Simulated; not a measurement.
# Calculated records

**Graphene on SnS2: bands of a van der Waals stack**

The cell holds 30 atoms: 18 C, 8 S and 4 Sn. Its edges and angles: a = 7.360 Å, b = 7.360 Å, c = 20.272 Å, α = 90.0°, β = 90.0°, γ = 120.0°. It derives from C and SnS2. How the cell was made: stack; lower: SnS2; upper: graphene; cells lower: 4; cells upper: 9; strain percent: 0.11.; then relaxed. Regions: upper, 18 atoms (18 C); lower, 12 atoms (8 S and 4 Sn). Vacuum lies along c.

```yaml
method: DFT, PBEsol, plane-wave PAW, default files, scalar-relativistic
program: unnamed code
settings_of_one_run: cutoff 420 eV, 6×6×1 k-mesh, Fermi-Dirac occupations, smearing width 0.05 eV, photon energies (21.2, 60, 1486.7, 8047.8) eV, gaussian fwhm 0.2 eV, lorentzian fwhm at zero 0.2 eV, sample temperature 300 K, light unpolarised, analyser angle 54.7 deg from the beam (unpolarised) or the polarisation (linear), emission gaussian fwhm 0.8 eV, emission angle 75 deg from the normal, DOS method Gaussian, spectral half width 0.08 eV, supercell matrix ([3, 0, 0], [0, 3, 0], [0, 0, 1]), paw, dipole on
cost: 3 runs, 8.9 min in all on 4 threads of Arm Neoverse V1, shared host (the runs of this entry)
notes: The program’s warnings: gradients without spin orbit and xc potential rough in thin density. Spin–orbit coupling is left out, which matters for the heavy atoms here.
least_gap_of_the_main_run_on_its_meshes_and_path: under 0.05 eV or none
work_function_upper_face: 4.49 eV
strongest_listed_peak_within_13_ev_of_the_zero_at_1486p7_ev: 12.6 eV binding, mostly S 3s
strongest_listed_peak_within_13_ev_of_the_zero_at_21p2_ev: 6.5 eV binding, mostly C 2p
```

Graphene on SnS2 has no clear gap on its mesh. At 21.2 eV the valence spectrum has its highest listed peaks within 10.8 eV at 4.5 eV (C 2p), 5.2 eV (C 2p), 6.0 eV (C 2p), 6.5 eV (C 2p) and 7.1 eV (C 2p).

[Logs are printed without paths, hosts, clocks, repeated set-up lines and the standing remarks that a program may print on its own settings, such as how far it seeks lower states.]

[Hosts, paths, dates, database ids (printed as entryN), source tags and the programs' standing remarks are cut or masked in the printed files.]

[Maps of the electrostatic potential energy from the program leave out the sawtooth potential of an applied field or a dipole correction, so their vacuum need not be flat; work functions include it.]
